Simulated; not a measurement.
# As in Ru(0001), 2x2: scattering by a point defect

Aim: the resistance that As in Ru(0001), 2x2 adds to the host.

Main program and level: unnamed code; plane-wave DFT, PBE, PAW files; ballistic transport by layer matching (Landauer), zero bias; PAW set soft_1, in the first sound run; inputs show where later runs differ.

Report form: the programs' logs are mostly left out.

### Step 1. Starting point

The cell holds 64 atoms: 63 Ru and 1 As. Its edges and angles: a = 5.412 Å, b = 5.412 Å, c = 34.255 Å, α = 90.0°, β = 90.0°, γ = 120.0°. It derives from Ru. Regions: lead, 40 atoms (40 Ru); scattering region, 24 atoms (23 Ru and 1 As). The structure is stacked along c, and the current runs across the ab planes.

### Step 2. Transmission at ideal sites

The defect sits in one plane of the supercell, all atoms on ideal sites; the layers about the cell's end are the lead. The mesh across the current, 12×12, is finer than the density's, because channels open and close sharply across the zone. Energies from -0.1 to 0.1 eV in steps of 0.05 eV are too few for the program's thermal sum, so it prints no conductance; for a metal the transmission near the Fermi level serves, at a fraction of the cost.

File input.yaml:

```yaml
crystal:
  lattice:
    - [5.4116, 0.0, 0.0]
    - [-2.7058, 4.6865830751, 0.0]
    - [0.0, 0.0, 34.2552]
  atoms:
    - { symbol: Ru, position: [0.1666666667, 0.3333333333, 0.03125] }
    - { symbol: Ru, position: [0.1666666667, 0.8333333333, 0.03125] }
    - { symbol: Ru, position: [0.6666666667, 0.3333333333, 0.03125] }
    - { symbol: Ru, position: [0.6666666667, 0.8333333333, 0.03125] }
    - { symbol: Ru, position: [0.3333333333, 0.1666666667, 0.09375] }
    - { symbol: Ru, position: [0.3333333333, 0.6666666667, 0.09375] }
    - { symbol: Ru, position: [0.8333333333, 0.1666666667, 0.09375] }
    - { symbol: Ru, position: [0.8333333333, 0.6666666667, 0.09375] }
[... 52 atom lines left out ...]
    - { symbol: Ru, position: [0.3333333333, 0.1666666667, 0.96875] }
    - { symbol: Ru, position: [0.3333333333, 0.6666666667, 0.96875] }
    - { symbol: Ru, position: [0.8333333333, 0.1666666667, 0.96875] }
    - { symbol: Ru, position: [0.8333333333, 0.6666666667, 0.96875] }
kpoints:
  mp_grid: { grid: [5, 5, 1] }
hamiltonian:
  xc: pbe
  pseudopotentials: { kind: paw, paw: { folder: soft_1 } }
scf:
  occupations: { method: fermi_dirac, width: 0.1 }
output:
  transmission: { leads: [[0, 8]], kmesh: [12, 12], e_range: [-0.1, 0.1], de: 0.05 }
  write_potential: true
  write_density: true
  volumetric_format: npy
  elf: true
```

The run is started by

```console
$ dft run input.yaml --threads 4 --pin off --max-ram 15360MiB --backend cpu --events-out ev --progress --plain --runs-dir out
```

Wall time 3 min (4 threads of Intel Xeon Platinum 8488C (Sapphire Rapids), shared host); peak memory 8.2 GiB; 10 min of CPU time.

This run has no spin polarisation although its electron count is odd.

Numbers from this step:

- free energy: -375215.7448 eV
- energy at zero smearing: -375214.6913 eV
- Fermi energy: 23.29 eV
- cell area: 25.36 Å²
- transmission per spin nearest the Fermi level: 3.319
- open channels per spin nearest the Fermi level: 5.931
- step of the lead's potential: 2.5 meV

Per spin. The transmission, zone mean by energy, zero at the Fermi level:

```
energy (eV)  transmission, zone mean
    -0.1000                     3.33
    -0.0500                     3.42
     0.0000                     3.32
     0.0500                     3.26
     0.1000                     3.10
```

Per spin. The open channels, zone mean, lead by energy, zero at the Fermi level:

```
energy (eV)  open channels, zone mean, lead
    -0.1000                            5.64
    -0.0500                            6.01
     0.0000                            5.93
     0.0500                            5.64
     0.1000                            5.22
```

Transmission over k1 and k2. At 0.0000 eV from the Fermi level.

Ten even steps from '0' (1.28) to '9' (8.28):
```
231111322112
112212211101
112433421111
111347431112
212379973212
332449994423
221237997321
121113474311
111112433421
110111221221
221122311113
321112321112
```
Columns: k1 (b1) from -0.5 to 0.417; rows upwards: k2 (b2) from -0.5 to 0.417.

Open channels over k1 and k2. At 0.0000 eV from the Fermi level.

Ten even steps from '0' (3.0) to '9' (12.0):
```
342112434224
122222221212
012444421022
112448442114
322489984223
342449994424
332248998422
141124484421
022012444421
121212222222
342243421124
331013331013
```
Columns: k1 (b1) from -0.5 to 0.417; rows upwards: k2 (b2) from -0.5 to 0.417.

Electrostatic potential energy in the ca plane at fractional y = 0.333, with atoms of Ru and As within 0.2 Å of it. With pseudopotentials it is smooth inside the atoms' cores, unlike the true potential.

Ten even steps from '0' (-70 eV) to '9' (24 eV), each cell a mean:
```
99999986689999999976799999999876799999999866
99999986689999999976799999999876899999999866
86579998899975689998899865689988999865799988
41038999999730158999999620269999998410389999
30027999999610038999999500059999998300279999
51148999999831159999999621279999998511489999
86689998899986789998899976799988999866899988
99999986689999999976799999999876799999999866
99999986689999999976799999999876899999999866
86579998899975689998899888889988999865799988
41038999999730158999999899989999998410389999
30027999999610038999999899989999998300279999
51148999999831259999999899889999998511489999
86689998899986789998899988899988999866899988
```
Columns run along c (16.0 Å, from fractional 0.27 to 0.73 of the cell; values clipped at the 3rd and 97th percentile), rows up along a (5.4 Å). Atoms in or near the plane, at fractional coordinates: Ru at (0.28, 0.17), Ru at (0.28, 0.67), Ru at (0.41, 0.17), Ru at (0.41, 0.67), As at (0.53, 0.17), Ru at (0.53, 0.67), Ru at (0.66, 0.17), Ru at (0.66, 0.67).

Valence density in the ca plane at fractional y = 0.333, with atoms of Ru and As within 0.2 Å of it. It is the smooth field of the valence electrons, not physical close to the nuclei.

Ten steps, logarithmic in the rise over the least value, from '0' (0 e/Å³) to '9' (36 e/Å³), each cell a mean:
```
00000023310000000023210000000133200000000133
00000013310001000023210001000123200001000133
23420011100124320011100134310011100234210011
46652000000256641000001366530000001466520000
57763000000367752000001467641000002577630000
46652000000256641000000356530000001466520000
13320011110023310012100123210011100133200111
00000013310000000023210000000133200000000133
00000013310001000023210000000123200001000133
23420011100124320011100012100011100234210011
46652000000256641000000268520000001466520000
57763000000367752000000379720000002577630000
46652000000256641000000157510000001466520000
13320011110023310012100011100012100133200111
```
Columns run along c (16.0 Å, from fractional 0.27 to 0.73 of the cell), rows up along a (5.4 Å). Atoms in or near the plane, at fractional coordinates: Ru at (0.28, 0.17), Ru at (0.28, 0.67), Ru at (0.41, 0.17), Ru at (0.41, 0.67), As at (0.53, 0.17), Ru at (0.53, 0.67), Ru at (0.66, 0.17), Ru at (0.66, 0.67).

ELF in the ca plane at fractional y = 0.333, with atoms of Ru and As within 0.2 Å of it. It is the smooth field of the valence electrons, not physical close to the nuclei.

Ten even steps from '0' (0.09) to '9' (0.60), each cell a mean:
```
33333246632333333256522466642356423333332366
33333246633333333246533333333356423333333366
47753334333357643334333368633334333477533333
89984343343499973433343699963433343799943433
98895344443598983343443797973443434898953444
79984333343489973433343599953433343799843433
46643334433346633334333357533334333466433344
33333246632333333246532333332356423333332366
33333246633333333246522567652356423333333366
47753334333357643334325888884234333467533334
89984343343499973433347841497433343799943433
98895344443598983343358810288533434898953444
79984333343499973433347952597433343799843333
46643334433346533334324788874234333466433344
```
Columns run along c (16.0 Å, from fractional 0.27 to 0.73 of the cell), rows up along a (5.4 Å). Atoms in or near the plane, at fractional coordinates: Ru at (0.28, 0.17), Ru at (0.28, 0.67), Ru at (0.41, 0.17), Ru at (0.41, 0.67), As at (0.53, 0.17), Ru at (0.53, 0.67), Ru at (0.66, 0.17), Ru at (0.66, 0.67).

Over the solved energies the transmission per spin lies between 3.10 and 3.42, out of 5.69 channels of the lead on average (up to 6.01).

### Step 3. Resistance at ideal sites

This step: plane-wave DFT, PBE, PAW files; ballistic transport by layer matching (Landauer), zero bias; area resistance of the defect plane and resistivity an atomic per cent; PAW set soft_1.

This step gave:

| Property | Result |
| --- | --- |
| area resistance | 0.4240 fΩ m² |
| T over the leads' mean channel count | 0.5684 |
| resistivity per at.% scaled from this dense plane, with the factor 3/4 for isotropic scattering | 5.942 µΩ cm |

Averaged over the energies near the Fermi level, 56.8 % of the channels pass, which makes 0.424 fΩ m².

By hand, with T and the leads' channels N averaged over the energies near the Fermi level: RA = A (h/2e²)(1/T − 1/N) = 25.36×10⁻²⁰ m² × 12 906 Ω × (1/3.332 − 1/5.861) = 0.424 fΩ m². Per atomic per cent: RA × A / V_atom × 0.01 × 3/4 = 5.94 µΩ cm, with the host's V_atom = 13.57 Å³.

### Step 4. Relaxing the neighbours

The neighbours of the defect are let go while the lead's layers stay on their sites, since a lead must repeat to 0.01 Å.

This step: plane-wave DFT, PBE, PAW files; relaxation with the lead's layers held; PAW set soft_1.

input.yaml: that of step 2 with these lines changed.

```diff
@@ -77,7 +77,6 @@
   occupations: { method: fermi_dirac, width: 0.1 }
-output:
-  transmission: { leads: [[0, 8]], kmesh: [12, 12], e_range: [-0.1, 0.1], de: 0.05 }
-  write_potential: true
-  write_density: true
-  volumetric_format: npy
-  elf: true
+relax:
+  f_tol: 0.03
+  max_steps: 40
+  constraints:
+    - { sites: [0, 1, 2, 3, 4, 5, 6, 7, 8, 9, 10, 11, 12, 13, 14, 15, 16, 17, 18, 19, 44, 45, 46, 47, 48, 49, 50, 51, 52, 53, 54, 55, 56, 57, 58, 59, 60, 61, 62, 63] }
```

Run time: 3.2 min. Hardware: 4 threads; peak memory 8.3 GiB.

The steps of the relaxation:

```
step  energy less that of the first step (eV)  largest force component (eV/Å)
   1                                   0.0000                          0.5685
   2                                  -0.0499                          0.1641
   3                                  -0.0567                          0.0202
   4                                  -0.0567                          0.0201
```

The atoms that moved most (Å):

```
atom      dx      dy      dz  length
Ru30   0.000   0.003  -0.030   0.030
Ru29   0.002  -0.001  -0.030   0.030
Ru31  -0.002  -0.001  -0.030   0.030
Ru38   0.000   0.003   0.027   0.027
Ru37   0.003  -0.002   0.027   0.027
Ru39  -0.003  -0.002   0.027   0.027
Ru35   0.000   0.024  -0.002   0.024
Ru34  -0.021  -0.012  -0.002   0.024
```

This step gave:

| Quantity | Value |
| --- | --- |
| free energy | -375215.8018 eV |
| energy at zero smearing | -375214.7554 eV |

The largest force component on a free atom ends at 0.020 eV/Å, under the tolerance of 0.03, after 4 steps.

### Step 5. Transmission after relaxation, relaxed yes

The transmission is solved again on the relaxed atoms.

This step: plane-wave DFT, PBE, PAW files; ballistic transport by layer matching (Landauer), zero bias; PAW set soft_1.

File input.yaml:

```yaml
crystal:
  lattice:
    - [5.4116, 0.0, 0.0]
    - [-2.7058, 4.6865830751, 0.0]
    - [0.0, 0.0, 34.2552]
  atoms:
    - { symbol: Ru, position: [0.1666666667, 0.3333333333, 0.03125] }
    - { symbol: Ru, position: [0.1666666667, 0.8333333333, 0.03125] }
    - { symbol: Ru, position: [0.6666666667, 0.3333333333, 0.03125] }
    - { symbol: Ru, position: [0.6666666667, 0.8333333333, 0.03125] }
    - { symbol: Ru, position: [0.3333333333, 0.1666666667, 0.09375] }
    - { symbol: Ru, position: [0.3333333333, 0.6666666667, 0.09375] }
    - { symbol: Ru, position: [0.8333333333, 0.1666666667, 0.09375] }
    - { symbol: Ru, position: [0.8333333333, 0.6666666667, 0.09375] }
[... 52 atom lines left out ...]
    - { symbol: Ru, position: [0.3333333333, 0.1666666667, 0.96875] }
    - { symbol: Ru, position: [0.3333333333, 0.6666666667, 0.96875] }
    - { symbol: Ru, position: [0.8333333333, 0.1666666667, 0.96875] }
    - { symbol: Ru, position: [0.8333333333, 0.6666666667, 0.96875] }
kpoints:
  mp_grid: { grid: [5, 5, 1] }
hamiltonian:
  xc: pbe
  pseudopotentials: { kind: paw, paw: { folder: soft_1 } }
scf:
  occupations: { method: fermi_dirac, width: 0.1 }
output:
  transmission:
    leads: [[0, 8]]
    kmesh: [10, 10]
    e_range: [-0.05, 0.05]
    de: 0.05
  write_potential: true
  write_density: true
  volumetric_format: npy
```

Run time: 2.1 min. Hardware: 4 threads; peak memory 8.3 GiB.

Numbers from this step:

```
free energy                                    : -375215.8015 eV
energy at zero smearing                        : -375214.7551 eV
transmission per spin nearest the Fermi level  : 3.110
open channels per spin nearest the Fermi level : 5.28
step of the lead's potential                   : 2.6 meV
```

Per spin. Table of transmission, zone mean by energy, zero at the Fermi level:

```
energy (eV)  transmission, zone mean
    -0.0500                     3.10
     0.0000                     3.11
     0.0500                     3.28
```

Transmission over k1 and k2. At 0.0000 eV from the Fermi level.

Ten even steps from '_' (0.77) to '@' (8.11):
```
::--::::::--::______
..::::::::::::..____
..::::==**==::::..__
::::::**@@@@**::::::
==--::==@@@@@@==::--
::::::::**@@@@**::::
..__..::::==**==::::
..____..::::::::::::
::______::--::::::--
==::....::==::....::
```
Columns: k1 (b1) from -0.5 to 0.4; rows upwards: k2 (b2) from -0.5 to 0.4.

Over the solved energies the transmission per spin lies between 3.10 and 3.28, out of 5.48 channels of the lead on average (up to 6).

### Step 6. Resistance after relaxation

This step: plane-wave DFT, PBE, PAW files; ballistic transport by layer matching (Landauer), zero bias; area resistance of the defect plane and resistivity an atomic per cent; PAW set soft_1.

Numbers from this step:

* area resistance: 0.4372 fΩ m²
* T over the leads' mean channel count: 0.5774
* resistivity per at.% scaled from this dense plane, with the factor 3/4 for isotropic scattering: 6.126 µΩ cm

Averaged over the energies near the Fermi level, 57.7 % of the channels pass, which makes 0.437 fΩ m², against 0.424 on ideal sites.

### Step 7. What came out

```yaml
share_of_channels_that_pass_rigid: 0.568
area_resistance_rigid: 0.424 fΩ m²
resistivity_per_at_from_the_area_resistance_times_3_over_4_rigid: 5.94 µΩ cm
share_of_channels_that_pass_relaxed: 0.577
area_resistance_relaxed: 0.437 fΩ m²
resistivity_per_at_from_the_area_resistance_times_3_over_4_relaxed: 6.13 µΩ cm
```

The plane of defects adds 0.44 fΩ m². Scaled to one atomic per cent that is 8.2 µΩ cm as it stands and 6.1 with the factor 3/4 for isotropic scattering on a spherical Fermi surface; with the reflection in place of the resistance taken as linear in the density it would be 3.5. These are rough estimates of the dilute value, not bounds. One As in each 2x2 cell reflects 42 % of the lead's channels. The relaxed cell differs by 3.1 % in resistance; between the two runs the lead's own channel count goes from 5.86 to 5.48, so sampling may have a part in it. The defects form a dense periodic sheet that scatters coherently, unlike a dilute random alloy. T and N are means over the solved energies nearest the Fermi level.

[Logs are printed without paths, hosts, clocks, repeated set-up lines and the standing remarks that a program may print on its own settings, such as how far it seeks lower states.]

[Hosts, paths, dates, database ids (printed as entryN), source tags and the programs' standing remarks are cut or masked in the printed files.]
